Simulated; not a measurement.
# PtSe2 monolayer (1T): phonons and vibrational spectra, part 3 of 3

Aim: the vibrations of PtSe2 monolayer (1T), their spectra, and whether the structure is stable.

DFT PBEsol, scalar-relativistic, plane waves, PAW; PAW set soft_1.

So far. Step 4 (Tight relaxation): The largest force component left is 0.078 meV/Å, within the tolerances set. Step 5 (Zone-centre response): Before it was imposed, the acoustic sum rule was missed by 1.8e-4 eV/Å² and the charge sum rule by 0.0027 e. Small misses are needed for a sound result but don't prove that mesh and cutoff are converged. The lowest optical mode is real, 178 cm⁻¹.

## (6) Phonons on a q mesh

Stability and thermal properties need the whole zone. Linear response on a 6×6×1 q mesh gives force constants as far as a supercell of that size would, and the tensors from the zone-centre run are typed in so that the long-range dipole term is interpolated apart.

The input, input.yaml:

```yaml
crystal:
  lattice:
    - [3.7002575371, 0.0, 0.0]
    - [-1.8501287686, 3.2045170277, 0.0]
    - [0.0, 0.0, 29.9272]
  atoms:
    - { symbol: Pt, position: [0.0, 0.0, 0.3341441899] }
    - { symbol: Se, position: [0.3333333333, 0.6666666667, 0.3774293408] }
    - { symbol: Se, position: [0.6666666667, 0.3333333333, 0.290859039] }
  periodic: [true, true, false]
kpoints:
  mp_grid: { grid: [12, 12, 1] }
hamiltonian:
  xc: pbesol
  pseudopotentials: { kind: paw, paw: { folder: soft_1 }, xc_functional: pbe }
scf:
  occupations: { method: fixed }
output:
  eigenvalues: true
phonons:
  method: dfpt
  qmesh: [6, 6, 1]
  temperatures: { t_max: 1000, t_step: 50 }
  qpath:
    path:
      - [0.0, 0.0, 0.0]
      - [0.5, 0.0, 0.0]
      - [0.33333333, 0.33333333, 0.0]
      - [0.0, 0.0, 0.0]
    npoints: 10
  isolated: true
  non_analytic_term:
    high_frequency_dielectric_tensor: [[4.2749, 0.0, 0.0], [0.0, 4.2749, 0.0], [0.0, 0.0, 1.1627]]
    born_effective_charges:
      - { species: Pt, tensor: [[2.1385, 0.0, 0.0], [0.0, 2.1385, 0.0], [0.0, 0.0, -0.0206]] }
      - { species: Se, tensor: [[-1.0693, 0.0, 0.0], [0.0, -1.0693, 0.0], [0.0, 0.0, 0.0103]] }
      - { species: Se, tensor: [[-1.0693, 0.0, 0.0], [0.0, -1.0693, 0.0], [0.0, 0.0, 0.0103]] }
    source: "zone-centre run at this cell"
```

On the command line:

```
dft run input.yaml --threads 4 --pin off --max-ram 16384MiB --backend cpu --events-out ev --progress --plain --runs-dir out
```

Numbers of over 12 decimals in the logs are rounded to 6 here.

Log:

```text
Warning: phonons: the dynamical matrix that this run interpolates holds no multipole term above the dipole-dipole one, and a site of this crystal is no centre of inversion, so its interpolated transverse optical and acoustic branches and sound speeds can stay off near Gamma, and the density of states and the thermodynamics with them. What a run solves at a wave vector of phonons.qpoints, Gamma apart, where the deck admits one, is free of this, and under fd what a larger phonons.supercell samples
[...]
Crystal: 3 atoms, lattice volume = 354.863 Å³
Basis set: ecut = 420 eV, 6965 PW (Γ), exchange–correlation on 50×50×432 points (8 copies of the dense FFT grid, shifted against one another)
Bands: 30, of which v1, the nominal top of the filled ones, is band 25 counted from 1 (24 counted from 0)
Symmetry: 12 space group operations
k-points: 19 of 144 (irreducible under 6 space group operations, time reversal used)
[...]
SCF iter   1: F=—  HF=-23235.817376 eV  |F-HF|=—  |Δ(HF+E_count)|=         —  Δρ=3.41e-2  dr2=4.45e0  ethr=3.10e-3  ⟨swp⟩=6.5  Hψ=2379  notcnv=0  defer=55
[...]
SCF iter  12: F=-23234.923124 eV  HF=-23234.923124 eV  |F-HF|=6.55e-11  |Δ(HF+E_count)|=  3.64e-12  Δρ=7.35e-9  dr2=1.85e-13  ethr=1.00e-12  ⟨swp⟩=7.2  Hψ=2679  notcnv=0
SCF 1 converged in 12 iterations: F = -23234.923124 eV  dr2 = 1.85e-13
[...]
NSCF: frozen V_eff on 19 k-points
[...]
DFPT response loops at q = (0, 0, 0) (fractional): preconditioner auto → none (the input reference at scf.mixing.eps_inf says where Resta's filter doesn't serve); β = 0.50; Broyden in place of MSR1
[...]
SCF converged after 12 iterations
Free energy (F): -23234.923124 eV
[...]
Internal energy: -23234.923124 eV  (E = F + TS)
E sigma→0 (E₀):  -23234.923124 eV
Fermi energy:    -5.730634 eV
[...]
--- Band table (eV; the first three rows and the last of 19) ---
  k-point 0: bands = [... 21 lower, -6.9642, -6.3560, -5.7343, -5.7343, -2.6484, -2.6484, -1.0970 (-1.0970°), -0.4974, ... 1 higher]
  k-point 1: bands = [... 21 lower, -7.2285, -6.2168, -5.7766, -5.7306, -3.1812, -2.7713, -0.8288 (-0.8290°), -0.2980, ... 1 higher]
  k-point 2: bands = [... 21 lower, -7.7126, -5.9528, -5.8912, -5.8065, -4.0502, -2.9905, -0.2718 (-0.2725°), 0.0169, ... 1 higher]
  k-point 18: bands = [... 21 lower, -8.3357, -8.0480, -6.7135, -6.7135, -3.8934, -3.8934, 0.4742, 2.5016, ... 1 higher]
  ° read free of the cell's end (the report's vacuum.weakly_bound_levels)
--- Phonons (Γ-DFPT): 6 representative perturbations + reference (Σ response iterations 26) ---
  ASR residual: 3.640e-5 → 0.000e0 eV/Å²; symmetrization residual: 1.569e-5 eV/Å²
[...]
ASR residual per site (eV/Å²): 1.36e-5 3.64e-5 2.56e-5
  Γ frequencies (cm⁻¹): 0.00 0.00 0.00 178.41 178.41 204.67 225.12 225.12 230.36
--- Phonons (arbitrary-q DFPT): 7 irreducible q on the 6×6×1 mesh ---
  q = [0.0000, 0.0000, 0.0000] (star 1, of the zone-centre solve; hermiticity 1.84e-6, symmetrization 1.50e-10, taken by the last average 3.58e-7): -0.00 0.00 0.00 178.41 178.41 204.67 225.12 225.12 230.36
  q = [0.0000, 0.1667, 0.0000] (star 6, 9 solved perturbations on 78 of 144 k-point pairs; hermiticity 1.83e-6, symmetrization 3.40e-10, taken by the last average 4.58e-7): 18.39 40.90 65.95 181.92 189.86 205.55 219.94 220.73 227.83
[...]
q = [0.1667, 0.1667, 0.0000] (star 6, 6 solved perturbations in 666 linear systems a pass and spin channel, the states on 144 of 144 k-point pairs; hermiticity 1.96e-6, symmetrization 1.57e-10, taken by the last average 8.48e-7): 41.88 76.13 106.78 188.36 191.43 205.57 212.99 219.67 221.95
[...]
sum rule: each row above includes the acoustic sum rule's correction from the zone centre's row sums; it moved no ω² by more than (0.35 cm⁻¹)²
  mesh force constants: q→R imaginary residual 1.87e-18; ASR residual 3.640e-5 → 0.000e0 eV/Å²; symmetrization residual 1.066e-14 eV/Å²
  interpolated dispersion: 31 rows × 9 modes
  density of states and harmonic sums: on the 24×24×1 q-mesh, interpolated from the force constants of a 6×6×1 supercell (with the dipole–dipole term of supplied tensors)
  largest difference from the sums on the solved wave vectors: F 2.61e-2 eV, S 3.20e-5 and C_V 5.83e-6 eV/K
  zero-point energy: 0.092073 eV/cell   skipped modes (ω ≤ 0): 4, of them read as no rigid motion or as one in doubt: 1 (1.042e-2 modes/cell left out, lowest -1.19 cm⁻¹)   left out of the sums: 1.74e-3 of the cell's modes: C_V's classical limit lies that fraction below 3 k_B per atom; for a crystal, a wire or a layer, F and S can be off by more, and a phonons.interpolated_qmesh denser along its periods is the remedy for the sampling
```

Run time: 25 min. Hardware: 4 threads of Arm Neoverse V1, shared host; peak memory 3.3 GiB.

This step gave:

```
sum-rule residual before enforcement                    : 3.64e-5 eV/Å²
lowest frequency on the path                            : -0.8259 cm⁻¹
highest frequency on the path or at a solved wavevector : 230.4 cm⁻¹
mean frequency                                          : 165.2 cm⁻¹
lowest mode on the q mesh (acoustic modes at Γ apart)   : 18.39 cm⁻¹
zero-point energy per atom                              : 30.69 meV
heat capacity at 300 K                                  : 23.48 J/(mol atoms K)
vibrational entropy at 300 K                            : 34.51 J/(mol atoms K)
```

Frequencies (cm⁻¹) solved at each irreducible wavevector; negative means imaginary. Frequencies by wavevector, by row:

```
q in reciprocal lattice units  star  mode 1  mode 2  mode 3  mode 4  mode 5  mode 6  mode 7  mode 8  mode 9
                        0 0 0     1       0       0       0   178.4   178.4   204.7   225.1   225.1   230.4
                   0 0.1667 0     6    18.4    40.9      66   181.9   189.9   205.6   219.9   220.7   227.8
                   0 0.3333 0     6    55.5      80     124   178.9   190.5   208.2   217.1     218   221.6
                     0 -0.5 0     3    77.8    99.3   161.5   168.8   169.8     207   210.1   220.1   226.9
              0.1667 0.1667 0     6    41.9    76.1   106.8   188.4   191.4   205.6     213   219.7   221.9
              0.1667 0.3333 0    12    70.1     110   145.2   176.6   181.2   205.4   212.2   217.2   221.7
              0.3333 0.3333 0     2    76.8   139.9   139.9   178.2   178.2   210.6   210.6   212.8   214.7
```

Interpolated from a 6×6×1 q mesh, with the LO-TO term (at Γ the limit along the path; where Γ stands inside the path, tables give the limit on arrival). The phonon branches at the labelled points (cm⁻¹):

```
  point  branch 1  branch 2  branch 3  branch 4  branch 5  branch 6  branch 7  branch 8  branch 9
      Γ         0         0         0       178       178       205       225       225       230
halfway        37        61        96       183       195       206       216       218       225
      M        78        99       162       169       170       207       210       220       227
halfway        76       115       155       171       178       207       208       220       221
      K        77       140       140       178       178       211       211       213       215
halfway        42        76       107       188       191       206       213       220       222
      Γ         0         0         0       178       178       205       225       225       230
```

The phonon branches as a text plot (rows in cm⁻¹):

```
    226 |***************************           ***  *************
    216 |       *******************************************
    206 |********************************************************
    197 |       ******                                ***
    187 |   ********  ****                   ****************
    177 |*******    ********    ******************         ******
    168 |                 ***********
    158 |                 **********
    149 |                           ****   **
    139 |               **              ***  *****
    129 |             **             ***   **
    120 |                           *        **   **
    110 |           **          ****           ***  **
    100 |         **      ******
     91 |               **                        **  ***
     81 |       **    **    ******      ***
     71 |           **  ****      ******   ****     **   **
     62 |     **  **  **                       ***    ***
     52 |       **  **                            **
     43 |   **                                      **   ****
     33 |     **  **                                  ***  **
     23 | ****  **                                       **  ***
     14 | **  **                                             ***
      4 |*****                                             ******
         Γ                   M           K                      Γ
```

The phonon density of states has structure finer than the step of the table below, so its rows give means over 10 cm⁻¹, whole bins alone (the curve runs from -1 to 231 cm⁻¹). Peaks (cm⁻¹: height): 75.0: 0.0811, 183.0: 0.134, 205.0: 0.254, 219.0: 0.294.

Tetrahedra on a 24×24×1 mesh, mean over bins of 2 cm-1. Interpolated from a 6×6×1 q mesh. The phonon density of states by wavenumber; means over each step:

wavenumber (cm⁻¹), phonon density of states (1/cm⁻¹/cell) and a bar:
```
       10      0.007 
       20      0.010 
       30      0.013 #
       40      0.016 #
       50      0.019 ##
       60      0.024 ###
       70      0.041 #####
       80      0.027 ###
       90      0.018 ##
      100      0.025 ###
      110      0.019 ##
      120      0.017 ##
      130      0.016 #
      140      0.018 ##
      150      0.021 ##
      160      0.008 
      170      0.033 ####
      180      0.103 ###############
      190      0.062 ########
      200      0.028 ###
      210      0.141 #####################
      220      0.201 ##############################
```

The partial phonon density of states has structure finer than the step of the table below, so its rows give means over 10 cm⁻¹, whole bins alone (the curve runs from -10 to 247 cm⁻¹). Peaks (cm⁻¹: height): Pt 74.1: 0.0268, 93.6: 0.0150, 219.8: 0.0984; Se 74.1: 0.0203, 182.6: 0.112, 206.8: 0.143, 219.8: 0.145.

Phonopy on the run's constants, 17x17x1 mesh, Gaussian sigma 2.0 cm-1. Interpolated from a 6×6×1 q mesh. Partial phonon density of states against wavenumber; means over each step; values in 1/cm⁻¹/cell:

```
wavenumber (cm⁻¹)       Pt       Se
                0  0.00194  0.00160
               10  0.00354  0.00302
               20  0.00523  0.00454
               30  0.00612  0.00541
               40  0.00894  0.00791
               50   0.0101  0.00895
               60   0.0125   0.0108
               70   0.0218   0.0177
               80   0.0172   0.0142
               90  0.00832  0.00721
              100   0.0129   0.0109
              110   0.0104  0.00930
              120  0.00844  0.00812
              130  0.00758  0.00805
              140  0.00870   0.0100
              150  0.00946   0.0108
              160  0.00410  0.00432
              170   9.8e-4   0.0329
              180  0.00309   0.0960
              190  0.00208   0.0598
              200  0.00691   0.0298
              210   0.0393    0.101
              220   0.0761    0.117
              230   0.0145   0.0209
              240   6.2e-6   7.6e-6
```

Harmonic thermodynamic functions per atom, from the density of states. Interpolated from a 6×6×1 q mesh. Thermodynamic functions, by row:

```
T (K)  F_vib (meV/atom)  S (J/mol-atom/K)  C_V (J/mol-atom/K)
    0             30.69                 0                   0
  100             25.64             11.98               15.63
  200              5.91             25.28               21.88
  300            -25.34             34.51               23.48
  400            -64.81             41.36               24.09
  500            -110.6             46.77               24.37
  600            -161.4             51.23               24.53
  700            -216.6             55.02               24.63
  800            -275.3             58.31               24.69
  900            -337.3             61.22               24.74
 1000            -402.1             63.83               24.77
```

Symmetry leaves 7 wavevectors to solve. The lowest mode among them, the acoustic zeros apart, lies at q = (0, 0.167, 0) and is real, 18.4 cm⁻¹.

## (7) Another isotope

An isotope changes the mass and not the force constants, so no new electronic calculation is needed; the shifts show which modes move this element.

The same force constants with the mass of Se changed from 78.971 to 81.917 u (phonopy, no LO-TO term). Both lists are sorted by frequency; levels can cross, so a row need not hold one and the same mode. Modes under 3 cm⁻¹ are left out. Isotope shifts, by row:

```
         q  rank  natural mass (cm⁻¹)  changed mass (cm⁻¹)
     0 0 0     4                178.4                175.2
     0 0 0     5                178.4                175.2
     0 0 0     6                204.7                  201
     0 0 0     7                225.1                222.9
     0 0 0     8                225.1                222.9
     0 0 0     9                230.4                228.1
0 0.1667 0     1                18.39                18.24
0 0.1667 0     2                40.91                40.56
0 0.1667 0     3                65.96                65.38
0 0.1667 0     4                181.9                178.6
0 0.1667 0     5                189.9                186.4
0 0.1667 0     6                205.6                202.1
0 0.1667 0     7                219.9                217.7
0 0.1667 0     8                220.7                218.6
0 0.1667 0     9                227.8                225.4
0 0.3333 0     1                55.51                55.04
0 0.3333 0     2                80.04                79.36
0 0.3333 0     3                  124                122.8
0 0.3333 0     4                178.9                175.7
0 0.3333 0     5                190.5                187.3
0 0.3333 0     6                208.2                205.1
0 0.3333 0     7                217.1                214.4
0 0.3333 0     8                  218                215.8
0 0.3333 0     9                221.6                219.3
  0 -0.5 0     1                77.81                77.23
  0 -0.5 0     2                 99.3                98.54
  0 -0.5 0     3                161.5                160.1
  0 -0.5 0     4                168.8                165.8
  0 -0.5 0     5                169.8                166.8
  0 -0.5 0     6                  207                203.3
  0 -0.5 0     7                210.1                208.1
  0 -0.5 0     8                220.1                217.8
  0 -0.5 0     9                226.9                224.4
```

A mode of this element alone would shift by -1.81 %. The highest zone-centre frequency without the field goes from 230.4 to 228.1 cm⁻¹ (-1.0 %). The product of the frequency ratios over all optical modes at Γ is 0.918; the product rule, (m/m′)^(3k/2) (M′/M)^(3/2) with k = 2 such atoms and M the mass of the cell, gives 0.918.

## (8) Summary of results

- space group after relaxation (within 0.01 Å): P-3m1
- area per atom: 3.95 Å²
- gap on the k-mesh: 1.42 eV
- highest optical mode at the zone centre (no LO-TO term): 230 cm⁻¹
- lowest optical zone-centre mode: 178 cm⁻¹
- largest Born charge (third of the trace): 1.42 e
- lowest mode on the q mesh (acoustic modes at Γ apart): 18.4 cm⁻¹
- highest frequency on the path or at a solved wavevector: 230 cm⁻¹
- zero-point energy per atom: 30.7 meV
- heat capacity at 300 K: 23.5 J/(mol atoms K)
- vibrational entropy at 300 K: 34.5 J/(mol atoms K)
- imaginary modes on the 6×6×1 q mesh: none

What this shows: The structure is a minimum as far as tested: no mode is imaginary at the 7 irreducible wavevectors of the 6×6×1 mesh, and the softest away from the acoustic zeros lies at 18 cm⁻¹. Without the field, the optical modes at Γ span 178 to 230 cm⁻¹. The strongest infrared line is at 225 cm⁻¹. Averaged over orientations, the strongest Raman line at 532 nm and 300 K is at 178 cm⁻¹. The tensors are the static, non-resonant ones, while 532 nm light (2.33 eV) lies above the computed gap. In a sheet or slab the interpolated bending branch near Γ is rough, since the rotational sum rule isn't imposed. Dielectric tensors refer to the cell with its vacuum. Spin-orbit coupling is left out, which can matter for the heavy elements here. The PAW files were made for PBE and serve the other functionals too. The starting cell was built on a prototype and not taken from a measurement. These are harmonic frequencies at zero temperature: anharmonic shifts, linewidths and thermal expansion are left out.

[Logs are printed without paths, hosts, clocks, repeated set-up lines and the standing remarks that a program may print on its own settings, such as how far it seeks lower states.]

[Hosts, paths, dates, database ids (printed as entryN), source tags and the programs' standing remarks are cut or masked in the printed files.]
